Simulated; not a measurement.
Rows from a G0W0 calculation on MoSeS (2H monolayer) (G0W0 on PBE, plane waves, PAW; PAW set soft_1; 9×9×1 mesh, 141 empty bands, screening to 38 eV, PAW set soft_1 files), in eV. Spin-orbit coupling is left out.

| row | Σx | Σc | Vxc | Z |
| --- | --- | --- | --- | --- |
| A | -19.03 | 0.76 | -18.66 | 0.73 |
| B | -12.96 | -3.90 | -17.89 | 0.73 |
| C | -19.37 | 1.69 | -17.94 | 0.72 |
| D | -14.91 | -3.73 | -19.73 | 0.72 |
| E | -13.58 | -3.26 | -17.80 | 0.73 |
| F | -16.09 | -3.24 | -20.46 | 0.72 |

Q: Which rows are filled states and which are empty ones, and how can one tell?

Filled: A and C. Empty: B, D, E and F. The sign of Σc tells: for a filled state bare exchange, which holds its interaction with itself, lies below Vxc (Σx − Vxc is -0.4 eV or lower here) and screening gives part back as a positive Σc. For an empty state Σx lies above Vxc (+4.2 eV or more) and the Coulomb hole leaves Σc negative.

Measured cost: 29 s on 1 × NVIDIA H100 80GB HBM3 (shared by up to 6 runs) with 2 threads of AMD EPYC 7R13 (Zen 3), shared host (G0W0, PBE, MoSeS, 3 atoms, k-mesh 9×9×1, cutoff 420 eV, 141 empty bands, screening cutoff 38 eV, contour deformation).

[Runs of the session that timed out or met a known fault of the program may be left out.]

[Cells called generated may have been cut or substituted from an entry of the Crystallography Open Database or the Materials Project.]

[Hosts, paths, dates, database ids (printed as entryN), source tags and the programs' standing remarks are cut or masked in the printed files.]
